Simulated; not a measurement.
## Slab bands of arsenene, 2 layers

Aim: the slab bands of arsenene, 2 layers, with their weight on the outer layers.

Main program and level: unnamed code; plane-wave DFT, PBE-D3(BJ), built-in PAW, in the first sound run; inputs show where later runs differ.

### 1. The starting structure

The cell holds 4 atoms: 4 As. Cell: a = 3.610 Å, b = 3.610 Å, c = 23.800 Å, α = 90.0°, β = 90.0°, γ = 120.0°. Regions: layer 1: arsenene, 2 atoms (2 As); layer 2: arsenene, 2 atoms (2 As). Vacuum lies along c.

### 2. Relaxation

The structure is relaxed first, because levels and dipoles at a surface follow the positions of the outer atoms.

The input, input.yaml:

```yaml
crystal:
  lattice:
    - [3.61, 0.0, 0.0]
    - [-1.805, 3.1263517077, 0.0]
    - [0.0, 0.0, 23.8]
  atoms:
    - { symbol: As, position: [0.6666666667, 0.3333333333, 0.3781512605] }
    - { symbol: As, position: [0.3333333333, 0.6666666667, 0.4369747899] }
    - { symbol: As, position: [0.0, 0.0, 0.5630252101] }
    - { symbol: As, position: [0.6666666667, 0.3333333333, 0.6218487395] }
kpoints:
  mp_grid: { grid: [12, 12, 1] }
hamiltonian:
  xc: pbe
  dispersion: d3bj
scf:
  occupations: { method: fermi_dirac, width: 0.1 }
  convergence: { dr2_threshold: 1.0e-08 }
efield:
  axis: 3
  dipole_correction: true
  ramp_position: 0.97
  ramp_width: 0.06
relax:
  f_tol: 0.01
  max_steps: 60
output:
  write_potential: true
  write_density: true
  volumetric_format: npy
```

Launch:

```
$ dft run input.yaml --threads 2 --pin off --max-ram 3072MiB --backend cpu --events-out ev --progress --plain --runs-dir out
```

Numbers of over 12 decimals in the logs are rounded to 6 here.

The log of the run:

```text
Engine: dft, aarch64-unknown-linux-gnu
Pseudopotentials: kind: paw
Pseudopotential: As, paw, valence charge 15, recommended cutoff 420 eV (normal), As.paw
Functional definition: PBE
  parameter kappa = 0.804
  parameter beta = 0.066725
  exchange = pbe_x(kappa = kappa, mu = beta*pi^2/3)
  correlation = pbe_c(beta = beta)
Crystal: 4 atoms, lattice volume = 268.610 Å³
Basis set: ecut = 420 eV, 5179 PW (Γ), exchange–correlation on 50×50×320 points (8 copies of the dense FFT grid, shifted against one another)
Bands: 36, of which v1, the nominal top of the filled ones, is band 30 counted from 1 (29 counted from 0)
Symmetry: 6 space group operations
k-points: 19 of 144 (time reversal used)
Non-local potential: As, projectors of the file, l = 0: 2, l = 1: 2, l = 2: 3, l = 3: 1
PAW form: soft (Blöchl's): semilocal exchange-correlation on the pseudo side does not see the compensation charge
PAW one-centre angular grid: As, 590 points (default); XC on 64 Gauss nodes
Initial density: superposition of atomic densities (neutral atoms: chi_scale 0, normalization atom), corrected by the library's trained network
Initial wavefunctions: pseudopotential atomic-orbital guess
Functional: x = pbe(κ = 0.804, μ = 0.219515), c = pbe(β = 0.066725)
SCF iter   1: F=—  HF=-19425.604675 eV  |F-HF|=—  |Δ(HF+E_count)|=         —  Δρ=1.06e-3  dr2=8.35e-3  ethr=1.77e-3  p=-0.000 e·Å  D=-7.97e-15 V/Å  ΔV_dip=0.00 eV  dr2_dipole=2.95e-8  V_vac-E_F(+/−)=4.36/4.36 eV  ⟨swp⟩=7.3  Hψ=2876  notcnv=0
efield: sawtooth ramp at fractional position 0.9700 (set: `efield.ramp_position`, or a place that a band, a saddle search or an elastic batch's reference lends), width 0.0600; the density the first Hamiltonian is built on has a dipole p = -0.000 e·Å; the dipole correction subtracts the counter field D = -7.97e-15 V/Å, which shifts the + side's vacuum level by +0.00 eV against the − side's; the planar-averaged density in the ramp window peaks in size at 6.4e-6 e/Å³
preconditioner: auto → Resta (q_TF=auto, 2.125 Å⁻¹)  ε∞=2.3  [insulator: Δε(μ)=0.735 eV  Ē_g=8.754 eV  σ=0.100 eV  W_gap=0.95  n_scr=46 (ndim 8)  ℏωp=10.1 eV  f_vac=0.613  D(μ)=0.07/eV (n_scr^D=0)  ε∞_Penn≈2.3  vacuum switching on, ρ_ref=5.6e-3 e/Å³]
SCF iter   2: F=—  HF=-19425.605083 eV  |F-HF|=—  |Δ(HF+E_count)|=   4.07e-4  Δρ=8.28e-4  dr2=4.84e-3  ethr=1.39e-5  p=-0.000 e·Å  D=-4.23e-5 V/Å  ΔV_dip=0.00 eV  dr2_dipole=2.50e-7  V_vac-E_F(+/−)=4.42/4.42 eV  ⟨swp⟩=3.0  Hψ=1440  notcnv=0
SCF iter   3: F=—  HF=-19425.604834 eV  |F-HF|=—  |Δ(HF+E_count)|=   2.49e-4  Δρ=4.27e-4  dr2=1.37e-3  ethr=8.06e-6  p=0.000 e·Å  D=4.45e-5 V/Å  ΔV_dip=-0.00 eV  dr2_dipole=1.82e-7  V_vac-E_F(+/−)=4.39/4.39 eV  ⟨swp⟩=1.9  Hψ=753  notcnv=0
SCF iter   4: F=—  HF=-19425.604972 eV  |F-HF|=—  |Δ(HF+E_count)|=   1.39e-4  Δρ=1.91e-4  dr2=1.76e-4  ethr=2.29e-6  p=-0.000 e·Å  D=-8.70e-5 V/Å  ΔV_dip=0.00 eV  dr2_dipole=7.91e-7  V_vac-E_F(+/−)=4.41/4.41 eV  ⟨swp⟩=2.8  Hψ=1261  notcnv=0
SCF iter   5: F=—  HF=-19425.605002 eV  |F-HF|=—  |Δ(HF+E_count)|=   2.98e-5  Δρ=7.37e-5  dr2=2.08e-5  ethr=2.93e-7  p=0.000 e·Å  D=7.51e-5 V/Å  ΔV_dip=-0.00 eV  dr2_dipole=6.42e-7  V_vac-E_F(+/−)=4.41/4.42 eV  ⟨swp⟩=3.0  Hψ=1297  notcnv=0
SCF iter   6: F=—  HF=-19425.605015 eV  |F-HF|=—  |Δ(HF+E_count)|=   1.22e-5  Δρ=4.98e-5  dr2=6.59e-5  ethr=3.47e-8  p=-0.001 e·Å  D=-5.02e-4 V/Å  ΔV_dip=0.01 eV  dr2_dipole=2.74e-5  V_vac-E_F(+/−)=4.42/4.41 eV  ⟨swp⟩=2.0  Hψ=1260  notcnv=0
SCF iter   7: F=—  HF=-19425.605010 eV  |F-HF|=—  |Δ(HF+E_count)|=   4.98e-6  Δρ=1.43e-5  dr2=7.65e-7  ethr=3.47e-8  p=0.000 e·Å  D=1.45e-5 V/Å  ΔV_dip=-0.00 eV  dr2_dipole=2.06e-8  V_vac-E_F(+/−)=4.42/4.42 eV  ⟨swp⟩=2.2  Hψ=859  notcnv=0
SCF iter   8: F=—  HF=-19425.605020 eV  |F-HF|=—  |Δ(HF+E_count)|=   1.06e-5  Δρ=5.37e-6  dr2=1.01e-7  ethr=1.27e-9  p=-0.000 e·Å  D=-2.49e-6 V/Å  ΔV_dip=0.00 eV  dr2_dipole=3.92e-10  V_vac-E_F(+/−)=4.42/4.42 eV  ⟨swp⟩=2.0  Hψ=1254  notcnv=0
SCF iter   9: F=—  HF=-19425.605020 eV  |F-HF|=—  |Δ(HF+E_count)|=   4.98e-8  Δρ=2.48e-6  dr2=1.73e-8  ethr=1.69e-10  p=-0.000 e·Å  D=-2.32e-7 V/Å  ΔV_dip=0.00 eV  dr2_dipole=7.10e-12  V_vac-E_F(+/−)=4.42/4.42 eV  ⟨swp⟩=2.0  Hψ=1257  notcnv=0
SCF iter  10: F=-19425.605020 eV  HF=-19425.605020 eV  |F-HF|=3.57e-10  |Δ(HF+E_count)|=   1.61e-8  Δρ=3.75e-7  dr2=2.49e-10  ethr=1.67e-11  p=-0.000 e·Å  D=-1.96e-8 V/Å  ΔV_dip=0.00 eV  dr2_dipole=1.66e-12  V_vac-E_F(+/−)=4.42/4.42 eV  ⟨swp⟩=8.0  Hψ=4104  notcnv=0
SCF 1 converged in 10 iterations: F = -19425.605020 eV  dr2 = 2.49e-10
  greatest PAW one-centre occupation: 0.999 electrons in one spin orbital (limit 2), on the As atom at site 2 (counted from 0), in its partial waves of l = 2
relax step   1: F+E_penalty+E_count = -19425.60502005 eV  Δ(F+E_penalty+E_count) = +0.000e0 eV  max|allowed force component| = 2.495e-1 eV/Å  Δτ_max = 0.0000 Å  (10 SCF iters, accepted)
Initial density: handed on by an earlier stage of this run
Initial wavefunctions: those handed on with the density
iter 1 solved again at ethr=1.23e-4 eV; its pass at ethr=3.10e-3 eV (dr2=7.40e-2 eV) is discarded
SCF iter   1: F=—  HF=-19425.622668 eV  |F-HF|=—  |Δ(HF+E_count)|=         —  Δρ=7.95e-3  dr2=7.42e-2  ethr=1.23e-4  p=-0.000 e·Å  D=-1.96e-8 V/Å  ΔV_dip=0.00 eV  dr2_dipole=3.50e-12  V_vac-E_F(+/−)=4.26/4.26 eV  ⟨swp⟩=1.2  Hψ=2817  notcnv=0
efield: sawtooth ramp at fractional position 0.9700 (set: `efield.ramp_position`, or a place that a band, a saddle search or an elastic batch's reference lends), width 0.0600; the density the first Hamiltonian is built on has a dipole p = -0.000 e·Å; the dipole correction subtracts the counter field D = -1.96e-8 V/Å, which shifts the + side's vacuum level by +0.00 eV against the − side's; the planar-averaged density in the ramp window peaks in size at 3.9e-8 e/Å³
preconditioner: auto → LDOS  [insulator: Δε(μ)=0.388 eV  Ē_g=8.928 eV  σ=0.100 eV  W_gap=0.75  n_scr=46 (ndim 8)  ℏωp=10.1 eV  f_vac=0.631  D(μ)=0.32/eV (n_scr^D=2)  ε∞_Penn≈2.3  β→1.0]
SCF iter   2: F=—  HF=-19425.648533 eV  |F-HF|=—  |Δ(HF+E_count)|=   2.59e-2  Δρ=2.22e-3  dr2=1.25e-1  ethr=1.23e-4  p=0.000 e·Å  D=4.98e-6 V/Å  ΔV_dip=-0.00 eV  dr2_dipole=4.52e-9  V_vac-E_F(+/−)=4.15/4.15 eV  ⟨swp⟩=2.5  Hψ=1015  notcnv=0
SCF iter   3: F=—  HF=-19425.646093 eV  |F-HF|=—  |Δ(HF+E_count)|=   2.44e-3  Δρ=2.30e-3  dr2=1.16e-1  ethr=1.23e-4  p=-0.000 e·Å  D=-3.66e-6 V/Å  ΔV_dip=0.00 eV  dr2_dipole=9.92e-9  V_vac-E_F(+/−)=4.39/4.39 eV  ⟨swp⟩=3.0  Hψ=977  notcnv=0
[...]
preconditioner: auto → LDOS  [metal: Δε(μ)=0.129 eV  Ē_g=9.099 eV  σ=0.100 eV  W_gap=0.31  n_scr=46 (ndim 8)  ℏωp=10.1 eV  f_vac=0.647  D(μ)=0.71/eV (n_scr^D=4)  β→1.0]
SCF iter   2: F=—  HF=-19425.655024 eV  |F-HF|=—  |Δ(HF+E_count)|=   1.73e-2  Δρ=1.66e-3  dr2=4.75e-2  ethr=1.55e-4  p=-0.000 e·Å  D=-1.39e-5 V/Å  ΔV_dip=0.00 eV  dr2_dipole=1.21e-7  V_vac-E_F(+/−)=4.00/4.00 eV  ⟨swp⟩=2.1  Hψ=1141  notcnv=0
SCF iter   3: F=—  HF=-19425.651500 eV  |F-HF|=—  |Δ(HF+E_count)|=   3.52e-3  Δρ=1.23e-3  dr2=3.04e-2  ethr=7.92e-5  p=0.000 e·Å  D=1.58e-5 V/Å  ΔV_dip=-0.00 eV  dr2_dipole=1.47e-7  V_vac-E_F(+/−)=4.14/4.14 eV  ⟨swp⟩=2.0  Hψ=909  notcnv=0
SCF iter   4: F=—  HF=-19425.648109 eV  |F-HF|=—  |Δ(HF+E_count)|=   3.39e-3  Δρ=4.62e-4  dr2=4.16e-3  ethr=5.07e-5  p=0.000 e·Å  D=4.01e-6 V/Å  ΔV_dip=-0.00 eV  dr2_dipole=9.75e-9  V_vac-E_F(+/−)=4.11/4.11 eV  ⟨swp⟩=1.8  Hψ=705  notcnv=0
SCF iter   5: F=—  HF=-19425.647532 eV  |F-HF|=—  |Δ(HF+E_count)|=   5.78e-4  Δρ=1.18e-4  dr2=2.63e-4  ethr=6.94e-6  p=0.000 e·Å  D=1.84e-6 V/Å  ΔV_dip=-0.00 eV  dr2_dipole=2.09e-9  V_vac-E_F(+/−)=4.10/4.10 eV  ⟨swp⟩=2.0  Hψ=748  notcnv=0
SCF iter   6: F=—  HF=-19425.647497 eV  |F-HF|=—  |Δ(HF+E_count)|=   3.49e-5  Δρ=1.46e-5  dr2=1.94e-6  ethr=4.38e-7  p=-0.000 e·Å  D=-3.63e-7 V/Å  ΔV_dip=0.00 eV  dr2_dipole=2.25e-11  V_vac-E_F(+/−)=4.09/4.09 eV  ⟨swp⟩=2.0  Hψ=846  notcnv=0
SCF iter   7: F=—  HF=-19425.647513 eV  |F-HF|=—  |Δ(HF+E_count)|=   1.64e-5  Δρ=4.26e-6  dr2=1.46e-7  ethr=3.23e-9  p=0.000 e·Å  D=2.80e-7 V/Å  ΔV_dip=-0.00 eV  dr2_dipole=2.00e-11  V_vac-E_F(+/−)=4.09/4.09 eV  ⟨swp⟩=2.3  Hψ=1272  notcnv=0
SCF iter   8: F=-19425.647513 eV  HF=-19425.647513 eV  |F-HF|=5.93e-9  |Δ(HF+E_count)|=   3.89e-8  Δρ=1.03e-6  dr2=2.86e-9  ethr=1.67e-11  p=-0.000 e·Å  D=-6.70e-8 V/Å  ΔV_dip=0.00 eV  dr2_dipole=1.27e-12  V_vac-E_F(+/−)=4.09/4.09 eV  ⟨swp⟩=7.0  Hψ=4478  notcnv=0
SCF 3 converged in 8 iterations: F = -19425.647513 eV  dr2 = 2.86e-9
relax step   3: F+E_penalty+E_count = -19425.64751346 eV  Δ(F+E_penalty+E_count) = -1.570e-2 eV  max|allowed force component| = 1.021e-1 eV/Å  Δτ_max = 0.1992 Å  (8 SCF iters, accepted)
SCF iter   1: F=—  HF=-19425.648566 eV  |F-HF|=—  |Δ(HF+E_count)|=         —  Δρ=1.24e-3  dr2=2.18e-3  ethr=2.91e-5  p=-0.000 e·Å  D=-6.70e-8 V/Å  ΔV_dip=0.00 eV  dr2_dipole=2.34e-13  V_vac-E_F(+/−)=4.11/4.11 eV  ⟨swp⟩=3.8  Hψ=1755  notcnv=0
efield: sawtooth ramp at fractional position 0.9700 (set: `efield.ramp_position`, or a place that a band, a saddle search or an elastic batch's reference lends), width 0.0600; the density the first Hamiltonian is built on has a dipole p = -0.000 e·Å; the dipole correction subtracts the counter field D = -6.70e-8 V/Å, which shifts the + side's vacuum level by +0.00 eV against the − side's; the planar-averaged density in the ramp window peaks in size at 1.8e-8 e/Å³
preconditioner: auto → LDOS  [metal: Δε(μ)=0.164 eV  Ē_g=9.068 eV  σ=0.100 eV  W_gap=0.39  n_scr=46 (ndim 8)  ℏωp=10.1 eV  f_vac=0.643  D(μ)=0.66/eV (n_scr^D=4)  β→1.0]
SCF iter   2: F=—  HF=-19425.648931 eV  |F-HF|=—  |Δ(HF+E_count)|=   3.65e-4  Δρ=3.34e-4  dr2=2.16e-3  ethr=3.63e-6  p=-0.000 e·Å  D=-1.76e-7 V/Å  ΔV_dip=0.00 eV  dr2_dipole=2.84e-10  V_vac-E_F(+/−)=4.14/4.14 eV  ⟨swp⟩=2.0  Hψ=1029  notcnv=0
SCF iter   3: F=—  HF=-19425.648697 eV  |F-HF|=—  |Δ(HF+E_count)|=   2.34e-4  Δρ=1.97e-4  dr2=6.97e-4  ethr=3.59e-6  p=0.000 e·Å  D=1.10e-6 V/Å  ΔV_dip=-0.00 eV  dr2_dipole=6.07e-10  V_vac-E_F(+/−)=4.11/4.11 eV  ⟨swp⟩=2.0  Hψ=796  notcnv=0
SCF iter   4: F=—  HF=-19425.648618 eV  |F-HF|=—  |Δ(HF+E_count)|=   7.91e-5  Δρ=6.36e-5  dr2=5.69e-5  ethr=1.16e-6  p=-0.000 e·Å  D=-1.80e-7 V/Å  ΔV_dip=0.00 eV  dr2_dipole=2.22e-11  V_vac-E_F(+/−)=4.11/4.11 eV  ⟨swp⟩=1.8  Hψ=728  notcnv=0
SCF iter   5: F=—  HF=-19425.648622 eV  |F-HF|=—  |Δ(HF+E_count)|=   3.67e-6  Δρ=1.38e-5  dr2=2.58e-6  ethr=9.48e-8  p=0.000 e·Å  D=3.43e-7 V/Å  ΔV_dip=-0.00 eV  dr2_dipole=5.23e-11  V_vac-E_F(+/−)=4.12/4.12 eV  ⟨swp⟩=2.0  Hψ=835  notcnv=0
SCF iter   6: F=—  HF=-19425.648633 eV  |F-HF|=—  |Δ(HF+E_count)|=   1.14e-5  Δρ=1.78e-6  dr2=1.92e-8  ethr=4.29e-9  p=-0.000 e·Å  D=-2.47e-7 V/Å  ΔV_dip=0.00 eV  dr2_dipole=1.93e-11  V_vac-E_F(+/−)=4.12/4.12 eV  ⟨swp⟩=2.0  Hψ=812  notcnv=0
SCF iter   7: F=-19425.648633 eV  HF=-19425.648633 eV  |F-HF|=1.91e-9  |Δ(HF+E_count)|=  6.18e-11  Δρ=6.14e-7  dr2=1.06e-9  ethr=1.67e-11  p=0.000 e·Å  D=9.01e-8 V/Å  ΔV_dip=-0.00 eV  dr2_dipole=2.15e-12  V_vac-E_F(+/−)=4.12/4.12 eV  ⟨swp⟩=8.8  Hψ=4301  notcnv=0
SCF 4 converged in 7 iterations: F = -19425.648633 eV  dr2 = 1.06e-9
relax step   4: F+E_penalty+E_count = -19425.64863310 eV  Δ(F+E_penalty+E_count) = -1.120e-3 eV  max|allowed force component| = 7.220e-3 eV/Å  Δτ_max = 0.0298 Å  (7 SCF iters, accepted)
NSCF: frozen V_eff on 19 k-points
the band table was solved once a step of the walk had ended and its energy, with any forces and stress, was formed, with the checks that follow a solve (2924 applications of the Hamiltonian). They found nothing against the state; the energy, forces and stress were not computed again (output.eigenvalues in the input reference)
SCF converged after 7 iterations
Free energy (F): -19425.648633 eV
Harris-Foulkes:  -19425.648633 eV  (|F-HF|=1.91e-9)
Internal energy: -19425.627546 eV  (E = F + TS)
E sigma→0 (E₀):  -19425.638090 eV
Entropy (-TS):   -0.021087 eV (-5.272 meV/atom)
Fermi energy:    0.714081 eV
Dipole field:    D = -0.000002 V/Å  (p = -0.000002 e·Å, saw-weighted, corrected)
Work function:   Φ+ = 4.1168 eV   Φ− = 4.1168 eV
Levels:          The Fermi level and band energies are counted from a zero that moves with the ramp; work functions are not
--- Per-component energies (eV) ---
  E_band       = -1542.298574
  E_kinetic    = 410.711386
  E_local      = -63939.493709  (includes V_loc(G=0)·N_el)
  E_nonlocal   = -2682.832822
  E_hartree    = 32026.941938
  E_xc         = -316.924140
  E_vxc        = -316.724054  (∫ρ·V_xc dr)
  E_paw        = -7338.269689  (= ΣΔE_a)
  E_vpaw       = 932.155551  (= ΣTr[D̂ρ^β])
  E_aug_tail   = 0.000025  (compensation charges beyond the density's cutoff)
  E_efield     = 0.000000  (sawtooth field / dipole correction)
  E_vefield    = 0.000000  (∫n·V_field dr)
  E_ewald      = 22415.473818
  E_disp       = -1.234353  (pairwise vdW)
  E_smearing   = -0.021087  (= −TS)
  E_closure    = -0.000000  (closes the sum)
  Σ components = -19425.648633   (vs F -19425.648633, Δ=0.00e0)
--- Forces (eV/Å), atoms counted from 1 ---
  atom   1  As     0.00000000     0.00000000    -0.00150230
  atom   2  As     0.00000000     0.00000000     0.00722037
  atom   3  As    -0.00000000    -0.00000000    -0.00721804
  atom   4  As    -0.00000000     0.00000000     0.00150031
  max |Σ_I F_I| component: 3.34e-7 eV/Å
--- Band table (eV; the first three rows and the last of 19) ---
  k-point 0: bands = [... 26 lower, -0.7849, -0.6297, -0.6297, 0.3204, 1.2073, 2.4019, 2.4019, 2.7757, ... 2 higher]
  k-point 1: bands = [... 26 lower, -1.3607, -1.0650, -0.7575, 0.6486, 1.6862, 2.3768, 2.6039, 2.9119, ... 2 higher]
  k-point 2: bands = [... 26 lower, -1.5898, -1.4899, -1.1434, 0.1493, 1.6915, 2.3696, 2.9684, 3.4694, ... 2 higher]
  k-point 18: bands = [... 26 lower, -3.2068, -2.7362, -2.7362, -2.0662, 1.7551, 1.7551, 2.9957, 4.6737, ... 2 higher]
--- Relaxed structure (4 steps of the walk, 4 accepted, 0 SCFs on fresh bases) ---
  F+E_penalty+E_count = -19425.64863310 eV   max|allowed force component| = 7.220e-3 eV/Å
  atoms:
    - { symbol: As, position: [0.666667, 0.333333, 0.393494] }
    - { symbol: As, position: [0.333333, 0.666667, 0.450853] }
    - { symbol: As, position: [-3.328801484614807e-17, -1.8503717076008884e-17, 0.549147] }
    - { symbol: As, position: [0.666667, 0.333333, 0.606506] }
```

Elapsed: 51 s, on 2 threads of Arm Neoverse V1, shared host; peak memory 0.5 GiB.

The steps of the relaxation:

```tsv
step	energy less that of the first step (eV)	largest force component (eV/Å)
1	0.0000	0.2495
2	-0.0268	0.1451
3	-0.0425	0.1021
4	-0.0436	0.0072
```

The run keeps the 6 symmetry operations that it works with, so distortions that break them were not tested.

The atoms that moved most (Å):

```tsv
atom	dx	dy	dz	length
As1	0.000	0.000	0.365	0.365
As4	0.000	0.000	-0.365	0.365
As3	0.000	0.000	-0.330	0.330
As2	0.000	0.000	0.330	0.330
```

Final coordinates:

```xyz
4
Lattice="3.6100 0.0000 0.0000 -1.8050 3.1264 0.0000 0.0000 0.0000 23.8000" Properties=species:S:1:pos:R:3
As    1.8050    1.0421    9.3652
As    0.0000    2.0842   10.7303
As    0.0000    0.0000   13.0697
As    1.8050    1.0421   14.4348
```

Numbers from this step:

* energy at zero smearing: -19425.6381 eV

The relaxation took 4 steps and lowered the energy by 0.044 eV; the largest force on the free atoms ends at 0.0072 eV/Å.

The gap is 0.16 eV.

(Continued in part 2 of 3.)

[Logs are printed without paths, hosts, clocks, repeated set-up lines and the standing remarks that a program may print on its own settings, such as how far it seeks lower states.]

[Hosts, paths, dates, database ids (printed as entryN), source tags and the programs' standing remarks are cut or masked in the printed files.]

[Maps of the electrostatic potential energy from the program leave out the sawtooth potential of an applied field or a dipole correction, so their vacuum need not be flat; planar profiles and work functions include it.]
